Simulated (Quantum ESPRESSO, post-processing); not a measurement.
# 2H-WSeTe, 2 layers, AA' stacking: a series in the field along the normal, part 4 of 4

Wanted: a table for 2H-WSeTe, 2 layers, AA' stacking against the field along the normal, and what can be fitted to it.

Quantum ESPRESSO 7.5; plane-wave DFT, PBE, GBRV ultrasoft pseudopotentials.

So far. Step 2 (Relaxing cell and ions of the reference):  The last row is no step: it is a fresh SCF in the final cell with a new plane-wave basis, +2 meV from the row before. Step 5 (Bands along a path, 0 V/Å): Along this path the valence top lies at K and the conduction bottom between K and Γ. The valence levels at K and Γ lie only 0.04 eV apart, so strain, functional or spin-orbit coupling can change their order; in real monolayers of this family spin-orbit coupling lifts K.

## Step 7: Ground state, 0.4 V/Å

m9.scf.in reads:

```
&control
  prefix = 'm9.scf'
  outdir = './out'
  pseudo_dir = './pseudo'
  calculation = 'scf'
  tprnfor = .true.
  tefield = .true.
  dipfield = .true.
/
&system
  ibrav = 0
  nat = 6
  ntyp = 3
  ecutwfc = 40
  ecutrho = 200
  occupations = 'smearing'
  smearing = 'fd'
  degauss = 0.002
  edir = 3
  emaxpos = 0.97
  eopreg = 0.04
  eamp = 0.00777876
  nbnd = 32
/
&electrons
  conv_thr = 1e-09
  mixing_beta = 0.4
  electron_maxstep = 120
  mixing_mode = 'plain'
  startingpot = 'file'
/
ATOMIC_SPECIES
  Te  127.6000  te_pbe_v1.uspp.F.UPF
  W   183.8400  w_pbe_v1.2.uspp.F.UPF
  Se  78.9710  se_pbe_v1.uspp.F.UPF
CELL_PARAMETERS angstrom
  3.39999782100000 0.00000000000000 0.00000000000000
  -1.69999891000000 2.94448448600000 0.00000000000000
  0.00000000000000 0.00000000000000 27.91509351200000
ATOMIC_POSITIONS crystal
  Te  0.333333333300 0.666666666700 0.317161863600
  W   0.000000000000 0.000000000000 0.384886770300
  Se  0.333333333300 0.666666666700 0.443276819800
  Te  0.000000000000 0.000000000000 0.556653108100
  W   0.333333333300 0.666666666700 0.624446825700
  Se  0.000000000000 0.000000000000 0.682828373800
K_POINTS automatic
  12 12 1 0 0 0
```

On the command line:

```bash
cp -r out/m0.scf.save out/m9.scf.save
OMP_NUM_THREADS=1 mpirun -n 4 pw.x -nk 4 -in m9.scf.in > m9.scf.out
```

What it wrote:

```text
[banner, memory and clock lines left out]
Program PWSCF v.7.5 starts
[...]
number of electrons       =        52.00
     number of Kohn-Sham states=           32
     kinetic-energy cutoff     =      40.0000  Ry
     charge density cutoff     =     200.0000  Ry
[...]
number of k points=    74  Fermi-Dirac smearing, width (Ry)=  0.0020
[...]
Dense  grid:    90063 G-vectors     FFT dimensions: (  30,  30, 240)
[...]
The initial density is read from file :
[...]
negative rho (up, down):  1.314E-01 0.000E+00
[...]
Starting wfcs are   42 randomized atomic wfcs
[...]
negative rho (up, down):  1.309E-01 0.000E+00
[...]
estimated scf accuracy    <      32.46049583 Ry
[...]
negative rho (up, down):  1.290E-01 0.000E+00
[...]
estimated scf accuracy    <    4790.01092468 Ry
[...]
negative rho (up, down):  1.309E-01 0.000E+00
[...]
estimated scf accuracy    <     687.83480769 Ry
[...]
negative rho (up, down):  1.318E-01 0.000E+00
[...]
estimated scf accuracy    <      68.96318257 Ry
[...]
negative rho (up, down):  1.321E-01 0.000E+00
[...]
estimated scf accuracy    <       1.01867040 Ry
[...]
negative rho (up, down):  1.321E-01 0.000E+00
[...]
estimated scf accuracy    <       0.32511754 Ry
[...]
negative rho (up, down):  1.317E-01 0.000E+00
[...]
estimated scf accuracy    <       0.30049955 Ry
[...]
negative rho (up, down):  1.316E-01 0.000E+00
[...]
estimated scf accuracy    <       0.40426051 Ry
[...]
negative rho (up, down):  1.310E-01 0.000E+00
[...]
estimated scf accuracy    <       0.40295175 Ry
[...]
negative rho (up, down):  1.303E-01 0.000E+00
[...]
estimated scf accuracy    <       0.28916882 Ry
[...]
negative rho (up, down):  1.317E-01 0.000E+00
[...]
estimated scf accuracy    <       0.33194998 Ry
[...]
negative rho (up, down):  1.332E-01 0.000E+00
[...]
estimated scf accuracy    <       0.05566440 Ry
[...]
negative rho (up, down):  1.332E-01 0.000E+00
[...]
estimated scf accuracy    <       0.01074076 Ry
[...]
negative rho (up, down):  1.352E-01 0.000E+00
[...]
estimated scf accuracy    <       0.00404081 Ry
[...]
negative rho (up, down):  1.333E-01 0.000E+00
[...]
estimated scf accuracy    <       0.00048737 Ry
[...]
negative rho (up, down):  1.321E-01 0.000E+00
[...]
estimated scf accuracy    <       0.00037492 Ry
[...]
negative rho (up, down):  1.314E-01 0.000E+00
[...]
estimated scf accuracy    <       0.00005274 Ry
[...]
negative rho (up, down):  1.313E-01 0.000E+00
[...]
estimated scf accuracy    <       0.00001339 Ry
[...]
negative rho (up, down):  1.314E-01 0.000E+00
[...]
estimated scf accuracy    <       0.00000073 Ry
[...]
negative rho (up, down):  1.314E-01 0.000E+00
[...]
estimated scf accuracy    <       0.00000112 Ry
[...]
negative rho (up, down):  1.314E-01 0.000E+00
[...]
estimated scf accuracy    <       0.00000035 Ry
[...]
negative rho (up, down):  1.314E-01 0.000E+00
[...]
estimated scf accuracy    <       0.00000001 Ry
[...]
negative rho (up, down):  1.314E-01 0.000E+00
[...]
estimated scf accuracy    <          2.5E-09 Ry
[...]
negative rho (up, down):  1.314E-01 0.000E+00
[...]
Computed dipole along edir(3) :
        Dipole                0.3616 Ry au,          0.9192 Debye
        Dipole field          0.0024 Ry au,
        E field amplitude [Ha a.u.]:  7.7788E-03
        Potential amp.        0.5438 Ry
        Total length         50.6418 bohr
[...]
the Fermi energy is     3.3180 ev
!    total energy              =    -458.58860188 Ry
     estimated scf accuracy    <          4.4E-10 Ry
     smearing contrib. (-TS)   =      -0.00000010 Ry
     internal energy E=F+TS    =    -458.58860178 Ry
[...]
one-electron contribution =   -2720.53645569 Ry
     hartree contribution      =    1365.63069278 Ry
     xc contribution           =    -170.94057425 Ry
     ewald contribution        =    1067.26248998 Ry
     electric field correction =      -0.00475460 Ry
     convergence has been achieved in  24 iterations
     negative rho (up, down):  1.314E-01 0.000E+00
[...]
Total force =     0.009192     Total SCF correction =     0.000097
[...]
```

The job ended after 5.5 min (4 MPI ranks of Arm Neoverse V1, shared host; peak memory 1.2 GiB).

Numbers from this step:

* free energy: -6239.4158 eV
* Fermi energy: 3.318 eV
* dipole along the normal: 0.1914 e·Å
* valence top, on the run's zero: 3.057 eV
* conduction bottom, on the run's zero: 3.619 eV
* gap by band count: 0.5628 eV

## Step 8: Self-consistent run, -0.4 V/Å

m10.scf.in, as its differences from the input of step 7:

```diff
@@ -1,3 +1,3 @@
 &control
-  prefix = 'm9.scf'
+  prefix = 'm10.scf'
   outdir = './out'
@@ -21,3 +21,3 @@
   eopreg = 0.04
-  eamp = 0.00777876
+  eamp = -0.00777876
   nbnd = 32
```

On the command line:

```bash
cp -r out/m0.scf.save out/m10.scf.save
OMP_NUM_THREADS=1 mpirun -n 4 pw.x -nk 4 -in m10.scf.in > m10.scf.out
```

What it wrote:

```text
[banner, memory and clock lines left out]
Program PWSCF v.7.5 starts
[...]
number of electrons       =        52.00
     number of Kohn-Sham states=           32
     kinetic-energy cutoff     =      40.0000  Ry
     charge density cutoff     =     200.0000  Ry
[...]
number of k points=    74  Fermi-Dirac smearing, width (Ry)=  0.0020
[...]
Dense  grid:    90063 G-vectors     FFT dimensions: (  30,  30, 240)
[...]
The initial density is read from file :
[...]
negative rho (up, down):  1.314E-01 0.000E+00
[...]
Starting wfcs are   42 randomized atomic wfcs
[...]
negative rho (up, down):  1.316E-01 0.000E+00
[...]
estimated scf accuracy    <       2.38955750 Ry
[...]
negative rho (up, down):  1.311E-01 0.000E+00
[...]
estimated scf accuracy    <    1657.98465765 Ry
[...]
negative rho (up, down):  1.310E-01 0.000E+00
[...]
estimated scf accuracy    <       3.69499237 Ry
[...]
negative rho (up, down):  1.309E-01 0.000E+00
[...]
estimated scf accuracy    <       0.06022123 Ry
[...]
negative rho (up, down):  1.309E-01 0.000E+00
[...]
estimated scf accuracy    <       0.07324424 Ry
[...]
negative rho (up, down):  1.308E-01 0.000E+00
[...]
estimated scf accuracy    <       0.04944449 Ry
[...]
negative rho (up, down):  1.308E-01 0.000E+00
[...]
estimated scf accuracy    <       0.04017147 Ry
[...]
negative rho (up, down):  1.308E-01 0.000E+00
[...]
estimated scf accuracy    <       0.03046682 Ry
[...]
negative rho (up, down):  1.308E-01 0.000E+00
[...]
estimated scf accuracy    <       0.02580885 Ry
[...]
negative rho (up, down):  1.309E-01 0.000E+00
[...]
estimated scf accuracy    <       0.02073737 Ry
[...]
negative rho (up, down):  1.313E-01 0.000E+00
[...]
estimated scf accuracy    <       0.01123966 Ry
[...]
negative rho (up, down):  1.318E-01 0.000E+00
[...]
estimated scf accuracy    <       0.00046432 Ry
[...]
negative rho (up, down):  1.315E-01 0.000E+00
[...]
estimated scf accuracy    <       0.00041120 Ry
[...]
negative rho (up, down):  1.313E-01 0.000E+00
[...]
estimated scf accuracy    <       0.00008836 Ry
[...]
negative rho (up, down):  1.314E-01 0.000E+00
[...]
estimated scf accuracy    <       0.00001457 Ry
[...]
negative rho (up, down):  1.314E-01 0.000E+00
[...]
estimated scf accuracy    <       0.00000266 Ry
[...]
negative rho (up, down):  1.314E-01 0.000E+00
[...]
estimated scf accuracy    <       0.00000014 Ry
[...]
negative rho (up, down):  1.314E-01 0.000E+00
[...]
estimated scf accuracy    <       0.00000002 Ry
[...]
negative rho (up, down):  1.314E-01 0.000E+00
[...]
estimated scf accuracy    <       0.00000002 Ry
[...]
negative rho (up, down):  1.314E-01 0.000E+00
[...]
Computed dipole along edir(3) :
        Dipole               -0.6413 Ry au,         -1.6300 Debye
        Dipole field         -0.0043 Ry au,
        E field amplitude [Ha a.u.]: -7.7788E-03
        Potential amp.       -0.3551 Ry
        Total length         50.6418 bohr
[...]
the Fermi energy is     3.2656 ev
!    total energy              =    -458.59296804 Ry
     estimated scf accuracy    <          8.0E-10 Ry
     smearing contrib. (-TS)   =      -0.00000000 Ry
     internal energy E=F+TS    =    -458.59296804 Ry
[...]
one-electron contribution =   -2720.87013294 Ry
     hartree contribution      =    1365.96719508 Ry
     xc contribution           =    -170.94528362 Ry
     ewald contribution        =    1067.26248998 Ry
     electric field correction =      -0.00723654 Ry
     convergence has been achieved in  20 iterations
     negative rho (up, down):  1.314E-01 0.000E+00
[...]
Total force =     0.008876     Total SCF correction =     0.000177
[...]
```

Wall time 4 min (4 MPI ranks); peak memory 1.3 GiB; 16 min of CPU time.

Numbers from this step:

| Quantity | Value |
| --- | --- |
| free energy | -6239.4752 eV |
| Fermi energy | 3.266 eV |
| dipole along the normal | -0.3394 e·Å |
| valence top, on the run's zero | 2.767 eV |
| conduction bottom, on the run's zero | 3.807 eV |
| gap by band count | 1.040 eV |

## Step 9: The series side by side

The series in one table, energies over the lowest:

```csv
the field along the normal,dipole (e Å),gap along the path (eV),"upper vacuum line at the top atoms, over the zero (eV)","lower vacuum line at the bottom atoms, over the zero (eV)",energy (eV)
-0.4 V/Å,-0.3394,0.9979,5.685,3.635,0.0000
-0.3 V/Å,-0.2731,0.9656,5.596,3.722,0.0306
-0.2 V/Å,-0.2069,0.9152,5.495,3.796,0.0546
-0.1 V/Å,-0.1407,0.8535,5.385,3.863,0.0720
-0.05 V/Å,-0.1075,0.8221,5.33,3.897,0.0782
0 V/Å,-0.07443,0.7895,5.276,3.931,0.0827
0.05 V/Å,-0.04128,0.7571,5.223,3.966,0.0856
0.1 V/Å,-0.008057,0.7253,5.169,4.002,0.0869
0.2 V/Å,0.05823,0.6589,5.064,4.074,0.0844
0.3 V/Å,0.1247,0.5929,4.96,4.151,0.0752
0.4 V/Å,0.1914,0.528,4.856,4.23,0.0594
```

## Step 10: A check by hand

4πα/A = 180.95 × 0.6628 e Å²/V / 10.011 Å² = 11.98 Å.

In linear response the energy changes by −(p₀ + p)E/2: at 0.2 V/Å, −(-0.0744 + 0.0582) × 0.2/2 = 0.0016 eV; the runs give 0.0016 eV.

## Step 11: Summary of results

```json
{
  "4πα/A from the weak fields": "11.98 Å",
  "gap along the path, at -0.4 V/Å and at 0.4 V/Å": "1.00, 0.53 eV",
  "upper vacuum line at the top atoms, over the zero, at -0.4 V/Å and at 0.4 V/Å": "5.68, 4.86 eV",
  "lower vacuum line at the bottom atoms, over the zero, at -0.4 V/Å and at 0.4 V/Å": "3.63, 4.23 eV"
}
```

In words: The series holds 11 members; 4πα/A from the weak fields: 11.98 Å (PBE, GBRV ultrasoft). The strongest fields leave the weak-field line by 0.2 % of the induced dipole. From -0.4 V/Å to 0.4 V/Å the gap along the path falls from 1.00 to 0.53 eV. From -0.4 V/Å to 0.4 V/Å the upper vacuum line at the top atoms, over the zero falls from 5.68 to 4.86 eV. From -0.4 V/Å to 0.4 V/Å the lower vacuum line at the bottom atoms, over the zero rises from 3.63 to 4.23 eV. Ions are held; semilocal gaps are too small; in strong fields empty levels can belong to the vacuum; one stacking.

[Logs are printed without paths, hosts, clocks, repeated set-up lines and the standing remarks that a program may print on its own settings, such as how far it seeks lower states.]

[Hosts, paths, dates, database ids (printed as entryN), source tags and the programs' standing remarks are cut or masked in the printed files.]

[Maps of the electrostatic potential energy from the unnamed code leave out the sawtooth potential of an applied field or a dipole correction, so their vacuum need not be flat; planar profiles and work functions include it.]
